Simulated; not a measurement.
# 2H-MoOS monolayer in a perpendicular field

What dipole does a perpendicular field induce in the 2H-MoOS monolayer, and does the gap follow? A positive field points along +c.

Method: plane-wave DFT, PBE-D3(BJ), built-in PAW.

This is a report of a sequence of runs, with most program output left out.

**1. Set-up**

The cell holds 3 atoms: 1 S, 1 Mo and 1 O. Cell: a = 3.004 Å, b = 3.004 Å, c = 36.762 Å, α = 90.0°, β = 90.0°, γ = 120.0°. Vacuum lies along c.

**2. Relaxation**

The starting cell is a guess, so the in-plane lattice and the atoms are relaxed first, with the slab cut off from its images along the normal.

Contents of input.yaml:

```yaml
crystal:
  lattice:
    - [3.003852, 0.0, 0.0]
    - [-1.501926, 2.6014121412, 0.0]
    - [0.0, 0.0, 36.7618158932]
  atoms:
    - { symbol: S, position: [0.3333333333, 0.6666666667, 0.4610762441] }
    - { symbol: Mo, position: [0.0, 0.0, 0.5083815921] }
    - { symbol: O, position: [0.3333333333, 0.6666666667, 0.5389237559] }
  periodic: [true, true, false]
kpoints:
  mp_grid: { grid: [12, 12, 1] }
hamiltonian:
  xc: pbe
  dispersion: d3bj
scf:
  occupations: { method: fermi_dirac, width: 0.05 }
  convergence: { dr2_threshold: 1.0e-09 }
relax:
  f_tol: 0.004
  max_steps: 90
  cell: {}
output:
  write_potential: true
  write_density: true
  volumetric_format: npy
```

The run is started by

```bash
$ dft run input.yaml --threads 2 --pin off --max-ram 3072MiB --backend cpu --events-out ev --progress --plain --runs-dir out
```

Elapsed: 41 s, on 2 threads of Arm Neoverse V1, shared host; peak memory 0.5 GiB; 80 s of CPU time.

Relaxation path:

| step | energy less that of the first step (eV) | largest force component (eV/Å) | volume (Å³) |
| --- | --- | --- | --- |
| 1 | 0.0000 | 2.0851 | 287.27 |
| 2 | -0.1095 | 0.7630 | 283.97 |
| 3 | -0.1232 | 0.1452 | 282.18 |
| 4 | -0.1239 | 0.0507 | 282.83 |
| 5 | -0.1239 | 0.0050 | 283.04 |
| 6 | -0.1239 | 0.0019 | 282.97 |
| 7* | -0.1229 | 0.0019 | 282.97 |

Relaxation steps marked * repeat the geometry before them on a plane-wave basis chosen anew for their cell, so energy and pressure can jump there.

The run keeps the 6 symmetry operations that it works with, so distortions that break them were not tested.

| cell as run | before | after | change |
| --- | --- | --- | --- |
| a (Å) | 3.004 | 2.981 | -0.8 % |
| b (Å) | 3.004 | 2.981 | -0.8 % |

The atoms that moved most (Å, along periodic axes as changes of fractional coordinates times the final cell, across vacuum about the mean position):

| atom | dx | dy | dz | length |
| --- | --- | --- | --- | --- |
| S1 | 0.000 | 0.000 | 0.062 | 0.062 |
| Mo2 | 0.000 | 0.000 | -0.046 | 0.046 |
| O3 | 0.000 | 0.000 | -0.016 | 0.016 |

The relaxed structure:

```cif
data_structure
_symmetry_space_group_name_H-M 'P 1'
_symmetry_Int_Tables_number 1
_cell_length_a 2.9813
_cell_length_b 2.9813
_cell_length_c 36.7618
_cell_angle_alpha 90.000
_cell_angle_beta 90.000
_cell_angle_gamma 120.000
_cell_volume 282.97
loop_
_atom_site_label
_atom_site_type_symbol
_atom_site_fract_x
_atom_site_fract_y
_atom_site_fract_z
_atom_site_occupancy
S1 S 0.33333 0.66667 0.46277 1
Mo2 Mo 0.00000 0.00000 0.50713 1
O3 O 0.33333 0.66667 0.53849 1
```

The lattice constant a goes from 3.004 to 2.981 Å.

**3. Atoms held, field 0**

A sawtooth potential applies the field, turning back in the middle of the vacuum. With the dipole correction the typed value is the field outside the slab. The induced dipole is small, so the SCF threshold is tight.

The cell differs from the one that the last finished run ended in (c 36.762 → 20.784 Å).

Contents of input.yaml:

```yaml
crystal:
  lattice:
    - [2.9812912849, 0.0, 0.0]
    - [-1.4906456425, 2.5818739888, 0.0]
    - [0.0, 0.0, 20.783695501]
  atoms:
    - { symbol: S, position: [0.3333333333, 0.6666666667, 0.4330317484] }
    - { symbol: Mo, position: [0.0, 0.0, 0.5114971831] }
    - { symbol: O, position: [0.3333333333, 0.6666666667, 0.5669682516] }
kpoints:
  mp_grid: { grid: [18, 18, 1] }
  band_path:
    path: [[0, 0, 0], [0.5, 0, 0], [0.33333333, 0.33333333, 0], [0, 0, 0]]
    npoints: 16
hamiltonian:
  xc: pbe
  dispersion: d3bj
scf:
  occupations: { method: fermi_dirac, width: 0.02585 }
  convergence: { dr2_threshold: 1.0e-10 }
efield:
  axis: 3
  dipole_correction: true
  ramp_position: 0.97
  ramp_width: 0.06
  amplitude: 0
output:
  dos: { projected: true, e_range: [-6, 5] }
  write_potential: true
  write_density: true
  volumetric_format: npy
  elf: true
```

Wall time 14 s (2 threads); peak memory 0.43 GiB; 27 s of CPU time.

Numbers from this step:

```
gap on the k-mesh                  : 1.196 eV
dipole along the normal            : -0.07675 e·Å
gap along the path                 : 1.196 eV
smallest direct gap along the path : 2.113 eV
step between the vacuum levels     : 1.804 eV
ionisation energy, upper face      : 6.736 eV
electron affinity, upper face      : 5.540 eV
ionisation energy, lower face      : 4.932 eV
gap, the smaller of path and mesh  : 1.196 eV
```

Running mean over a fixed 2.7 Å (it still follows the layers) of the planar mean; the ramp of the sawtooth is left out. The electron's electrostatic potential energy less the Fermi level by z:

| z (Å) | electron's electrostatic potential energy less the Fermi level (eV) |
| --- | --- |
| 3.0 | 4.34 |
| 3.5 | 4.34 |
| 4.0 | 4.34 |
| 4.5 | 4.34 |
| 5.0 | 4.33 |
| 5.5 | 4.33 |
| 6.0 | 4.30 |
| 6.5 | 4.15 |
| 7.0 | 3.40 |
| 7.5 | 1.19 |
| 8.0 | -1.52 |
| 8.5 | -3.84 |
| 9.0 | -7.23 |
| 9.5 | -11.7 |
| 10.0 | -13.8 |
| 10.5 | -13.6 |
| 11.0 | -12.3 |
| 11.5 | -9.59 |
| 12.0 | -4.89 |
| 12.5 | -0.152 |
| 13.0 | 3.10 |
| 13.5 | 5.30 |
| 14.0 | 6.03 |
| 14.5 | 6.12 |
| 15.0 | 6.14 |
| 15.5 | 6.14 |
| 16.0 | 6.14 |
| 16.5 | 6.14 |
| 17.0 | 6.14 |
| 17.5 | 6.14 |

The density of states has structure finer than the step of the table below, so its rows give means over 0.2 eV, whole bins alone (the curve runs from -6 to 1.83 eV). Peaks (eV: height): -5.56: 8.25, -3.41: 16.0, -3.02: 6.36, -1.86: 11.4, -1.62: 6.66, 1.11: 8.25, 1.53: 9.90.

Table of density of states by energy, zero at the Fermi level of the run, which the smearing sets inside the gap; means over each step:

| energy (eV) | density of states (states/eV a cell) |
| --- | --- |
| -5.8 | 1.17 |
| -5.6 | 4.88 |
| -5.4 | 4.03 |
| -5.2 | 3.23 |
| -5.0 | 2.68 |
| -4.8 | 2.81 |
| -4.6 | 0.946 |
| -4.4 | 1.50 |
| -4.2 | 0.883 |
| -4.0 | 1.11 |
| -3.8 | 1.06 |
| -3.6 | 1.93 |
| -3.4 | 6.34 |
| -3.2 | 2.80 |
| -3.0 | 4.03 |
| -2.8 | 2.13 |
| -2.6 | 0.0489 |
| -2.4 | 0 |
| -2.2 | 0 |
| -2.0 | 0.678 |
| -1.8 | 5.02 |
| -1.6 | 2.74 |
| -1.4 | 0.491 |
| -1.2 | 0.403 |
| -1.0 | 0.377 |
| -0.8 | 0.374 |
| -0.6 | 0.174 |
| -0.4 | 0 |
| -0.2 | 0 |
| 0.0 | 0 |
| 0.2 | 0 |
| 0.4 | 0 |
| 0.6 | 0.182 |
| 0.8 | 0.623 |
| 1.0 | 3.34 |
| 1.2 | 4.08 |
| 1.4 | 3.03 |
| 1.6 | 5.04 |

Projected DOS per atom over height of the atomic layer and energy from the Fermi level. Layers: S Mo O from below.

Ten even steps from '_' (0.00 states/eV) to '@' (3.05 states/eV), each cell a mean:
```
::@@..
::**..
..==__
______
______
______
______
______
______
__==..
__++::
______
______
**--..
%%::==
::__..
..__..
..__..
....--
..::++
--==##
..::--
```
Columns: height of the atomic layer (Å) from 9 to 11.8 (not evenly spaced); rows upwards: energy from the Fermi level (eV) from -5.96 to 1.78.

Electronic bands along the path, in eV, zero at the Fermi level of the run, which the smearing sets inside the gap:

| point | band 10 | band 11 | band 12 | band 13 | band 14 | band 15 | band 16 | band 17 |
| --- | --- | --- | --- | --- | --- | --- | --- | --- |
| Γ | -3.86 | -2.73 | -2.73 | -0.60 | 1.52 | 1.52 | 2.14 | 2.14 |
| halfway | -4.88 | -3.25 | -3.07 | -1.69 | 1.11 | 1.42 | 2.09 | 2.92 |
| M | -5.43 | -3.41 | -2.66 | -1.69 | 1.44 | 1.65 | 2.71 | 3.48 |
| halfway | -4.85 | -3.89 | -3.45 | -1.59 | 1.02 | 2.03 | 2.90 | 3.10 |
| K | -5.33 | -4.38 | -3.62 | -1.59 | 0.60 | 2.23 | 2.80 | 3.52 |
| halfway | -4.70 | -3.72 | -3.02 | -1.76 | 0.97 | 1.61 | 1.98 | 3.13 |
| Γ | -3.86 | -2.73 | -2.73 | -0.60 | 1.52 | 1.52 | 2.14 | 2.14 |

Electrostatic potential energy in the ca plane at fractional y = 0.667, with atoms of S and O within 0.2 Å of it. With pseudopotentials it is smooth inside the atoms' cores, unlike the true potential.

Values in eV, 5 rows by 16 columns, each cell a mean:
```
  4   4   4   4   4   4   2  -1 -17 -14   2   5   5   5   5   5
  4   4   4   4   4   4   0  -8 -11  -9   2   5   5   5   5   5
  4   4   4   4   4   4 -14 -34  -6 -16 -19   5   5   5   5   5
  4   4   4   4   4   4 -18 -34  -7 -20 -24   5   5   5   5   5
  4   4   4   4   4   4  -4 -18  -8  -8  -2   5   5   5   5   5
```
Columns run along c (16.0 Å, from fractional 0.09 to 0.86 of the cell; values clipped at the 3rd and 97th percentile), rows up along a (3.0 Å). Atoms in or near the plane, at fractional coordinates: S at (0.43, 0.33), O at (0.57, 0.33).

ELF in the ca plane at fractional y = 0.667, with atoms of S and O within 0.2 Å of it. It is the smooth field of the valence electrons, not physical close to the nuclei.

Values, 5 rows by 16 columns, each cell a mean:
```
0.00 0.00 0.00 0.00 0.05 0.22 0.22 0.37 0.11 0.04 0.00 0.00 0.00 0.00 0.00 0.00
0.00 0.00 0.00 0.03 0.30 0.63 0.51 0.24 0.36 0.28 0.02 0.00 0.00 0.00 0.00 0.00
0.00 0.00 0.00 0.17 0.78 0.72 0.63 0.27 0.71 0.72 0.13 0.00 0.00 0.00 0.00 0.00
0.00 0.00 0.00 0.21 0.83 0.61 0.53 0.31 0.63 0.76 0.15 0.00 0.00 0.00 0.00 0.00
0.00 0.00 0.00 0.06 0.51 0.79 0.65 0.20 0.57 0.47 0.05 0.00 0.00 0.00 0.00 0.00
```
Columns run along c (16.0 Å, from fractional 0.15 to 0.92 of the cell), rows up along a (3.0 Å). Atoms in or near the plane, at fractional coordinates: S at (0.43, 0.33), O at (0.57, 0.33).

Valence density in the ca plane at fractional y = 0.667, with atoms of S and O within 0.2 Å of it. It is the smooth field of the valence electrons, not physical close to the nuclei.

Values in e/Å³, 5 rows by 16 columns, each cell a mean:
```
0.0 0.0 0.0 0.0 0.0 0.2 0.3 0.9 0.2 0.0 0.0 0.0 0.0 0.0 0.0 0.0
0.0 0.0 0.0 0.0 0.0 0.4 0.5 0.6 0.4 0.1 0.0 0.0 0.0 0.0 0.0 0.0
0.0 0.0 0.0 0.0 0.1 0.9 0.9 0.4 3.1 0.8 0.0 0.0 0.0 0.0 0.0 0.0
0.0 0.0 0.0 0.0 0.2 0.8 0.8 0.4 4.5 1.2 0.0 0.0 0.0 0.0 0.0 0.0
0.0 0.0 0.0 0.0 0.1 0.6 0.7 0.5 0.8 0.2 0.0 0.0 0.0 0.0 0.0 0.0
```
Columns run along c (16.0 Å, from fractional 0.15 to 0.92 of the cell), rows up along a (3.0 Å). Atoms in or near the plane, at fractional coordinates: S at (0.43, 0.33), O at (0.57, 0.33).

The gap is 1.20 eV, with the valence edge 6.74 eV and the conduction edge 5.54 eV under the upper vacuum level.

**4. Single point, field 0.1 V/Å**

Edit input.yaml of step 3 so:

```diff
@@ -25,5 +25,4 @@
   ramp_width: 0.06
-  amplitude: 0
+  amplitude: 0.1
 output:
-  dos: { projected: true, e_range: [-6, 5] }
   write_potential: true
@@ -31,2 +30 @@
   volumetric_format: npy
-  elf: true
```

Run time: 14 s. Hardware: 2 threads; peak memory 0.41 GiB.

The dipole is -0.0585 e·Å, 0.0183 e·Å from its value without field, and the gap 1.190 eV.

**5. Single point, field -0.1 V/Å**

Edit input.yaml of step 4 so:

```diff
@@ -25,3 +25,3 @@
   ramp_width: 0.06
-  amplitude: 0.1
+  amplitude: -0.1
 output:
```

The job ended after 14 s (2 threads; peak memory 0.41 GiB).

The dipole is -0.0950 e·Å, -0.0183 e·Å from its value without field, and the gap 1.202 eV.

**6. Response, atoms held**

This step: plane-wave DFT, PBE-D3(BJ), built-in PAW; response to a field along the normal, atoms held.

The dipoles give the slope, and the difference of two potentials shows where the field is screened.

Numbers from this step:

| Item | Value |
| --- | --- |
| equivalent conductor thickness p/(ε₀AE) | 4.297 Å |
| distance between the outer atoms | 2.784 Å |

The dipole of the cell by applied field:

| applied field (V/Å) | dipole of the cell (e·Å) |
| --- | --- |
| -0.1000 | -0.0950 |
| 0.0000 | -0.0768 |
| 0.1000 | -0.0585 |

Local field over the applied field, running mean. From the potentials at -0.1 and 0.1 V/Å; running mean over 2.5 Å. Table of local field over applied field by z:

| z (Å) | local field over applied field |
| --- | --- |
| 4.04 | 1.000 |
| 4.47 | 0.999 |
| 4.91 | 0.997 |
| 5.34 | 0.993 |
| 5.77 | 0.982 |
| 6.21 | 0.955 |
| 6.64 | 0.898 |
| 7.07 | 0.796 |
| 7.51 | 0.657 |
| 7.94 | 0.505 |
| 8.37 | 0.347 |
| 8.80 | 0.210 |
| 9.24 | 0.117 |
| 9.67 | 0.0677 |
| 10.10 | 0.0512 |
| 10.68 | 0.0834 |
| 11.11 | 0.151 |
| 11.55 | 0.255 |
| 11.98 | 0.391 |
| 12.41 | 0.545 |
| 12.85 | 0.696 |
| 13.28 | 0.824 |
| 13.71 | 0.919 |
| 14.14 | 0.969 |
| 14.58 | 0.989 |
| 15.01 | 0.996 |
| 15.44 | 0.999 |
| 15.88 | 1.000 |
| 16.31 | 1.000 |
| 16.74 | 1.000 |

Electrons, planar mean, per unit field. Table of induced electron density by z:

| z (Å) | induced electron density (e/Å³ per V/Å) |
| --- | --- |
| 4.04 | 1.4e-6 |
| 4.47 | 3.9e-6 |
| 4.91 | 1.1e-5 |
| 5.34 | 3.0e-5 |
| 5.77 | 7.9e-5 |
| 6.21 | 2.1e-4 |
| 6.64 | 5.1e-4 |
| 7.07 | 0.00118 |
| 7.51 | 0.00243 |
| 7.94 | 0.00366 |
| 8.37 | 0.00263 |
| 8.80 | 9.2e-4 |
| 9.24 | 0.00124 |
| 9.67 | -4.7e-4 |
| 10.10 | -8.1e-4 |
| 10.68 | 4.4e-4 |
| 11.11 | -4.4e-4 |
| 11.55 | -0.00216 |
| 11.98 | -0.00195 |
| 12.41 | -0.00378 |
| 12.85 | -0.00234 |
| 13.28 | -9.7e-4 |
| 13.71 | -3.6e-4 |
| 14.14 | -1.2e-4 |
| 14.58 | -4.1e-5 |
| 15.01 | -1.3e-5 |
| 15.44 | -4.2e-6 |
| 15.88 | -1.4e-6 |
| 16.31 | -4.7e-7 |
| 16.74 | -1.6e-7 |

The smaller of the gaps on the path and on the k-mesh, counted as 0 under 0.03 eV. Gap against applied field:

| applied field (V/Å) | gap (eV) |
| --- | --- |
| -0.1000 | 1.20 |
| 0.0000 | 1.20 |
| 0.1000 | 1.19 |

By hand: between -0.1 and 0.1 V/Å the dipole changes by 0.03655 e·Å, a slope of 0.1828 e·Å²/V. A perfect conductor of thickness t has p = ε₀AEt, so t = 180.95 × 0.1828 / 7.697 = 4.30 Å (e/ε₀ = 180.95 V·Å, A in Å²).

The induced dipole is that of a conductor 4.30 Å thick.

**7. Summary of results**

| Item | Value |
| --- | --- |
| gap without field | 1.20 eV |
| ionisation energy, upper face | 6.74 eV |
| electron affinity, upper face | 5.54 eV |
| step between the vacuum levels | 1.80 eV |
| equivalent conductor thickness, atoms held | 4.30 Å |

**Reading.** The induced dipole equals that of a perfect conductor 4.30 Å thick, while the outer atoms lie 2.78 Å apart; an out-of-plane ε follows only once a thickness t is chosen, by 1 − 1/ε = 4.30 Å / t. The two faces differ: the vacuum level above lies 1.80 eV higher than the one below. The gap stays within 0.01 eV of 1.20 eV over the fields run, up to 0.1 V/Å in size. Semilocal functionals give gaps that are too small, and excitons are not included. Spin-orbit coupling is left out, which matters for the bands of elements this heavy.

[Logs are printed without paths, hosts, clocks, repeated set-up lines and the standing remarks that a program may print on its own settings, such as how far it seeks lower states.]

[Hosts, paths, dates, database ids (printed as entryN), source tags and the programs' standing remarks are cut or masked in the printed files.]

[Maps of the electrostatic potential energy from the program leave out the sawtooth potential of an applied field or a dipole correction, so their vacuum need not be flat; planar profiles and work functions include it.]

[The density of states shown here was stored with 400 of the rows of the run's finer table, so its peaks can read low, often by over a quarter, or be missed, and its means over a window can be off by a tenth or more.]
